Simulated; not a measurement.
Consider B4C3 (built on the sites of a database entry of Al4C3), space group R-3m.

```yaml
crystal:
  lattice:
    - [1.35148, 0.78028, 7.04237]
    - [-1.35148, 0.78028, 7.04237]
    - [0.00000, -1.56056, 7.04237]
  atoms:
    - { symbol: B, position: [0.12739, 0.12739, 0.12739] }
    - { symbol: B, position: [0.87261, 0.87261, 0.87261] }
    - { symbol: B, position: [0.29656, 0.29656, 0.29656] }
    - { symbol: B, position: [0.70344, 0.70344, 0.70344] }
    - { symbol: C, position: [0.22117, 0.22117, 0.22117] }
    - { symbol: C, position: [0.77883, 0.77883, 0.77883] }
    - { symbol: C, position: [0.00000, 0.00000, 0.00000] }
```

Level of theory: DFT r2SCAN, scalar-relativistic, plane waves, PAW. Settings: cutoff 500 eV, 9×9×9 k-mesh, fixed occupations. With the field response the log warns that the k mesh is coarse for the force constants too, so the frequencies may not be converged. The starting cell was built on a prototype and not taken from a measurement, so the phase need not exist.

Q: Give the static dielectric tensor (ions relaxed, fixed cell) at this level of theory.

With one main axis (trigonal system), two principal values must be equal and the third, along that axis, is free. Polar modes add to the electronic screening, so the static value lies above ε∞ (8.01 on average), here by 27.14. The principal values of the static dielectric tensor (ions relaxed, fixed cell) are 25.01, 40.22 and 40.22.

Static dielectric tensor (ions relaxed, fixed cell):

```
40.22  0.00  0.00
 0.00 40.22  0.00
 0.00  0.00 25.01
```

Cost of the run (DFPT phonons, r2SCAN, B4C3, 7 atoms, k-mesh 9×9×9, cutoff 500 eV): 4.9 min of wall time on 8 threads of Intel Xeon Platinum 8488C (Sapphire Rapids), shared host.

[Logs are printed without paths, hosts, clocks, repeated set-up lines and the standing remarks that a program may print on its own settings, such as how far it seeks lower states.]

[Hosts, paths, dates, database ids (printed as entryN), source tags and the programs' standing remarks are cut or masked in the printed files.]
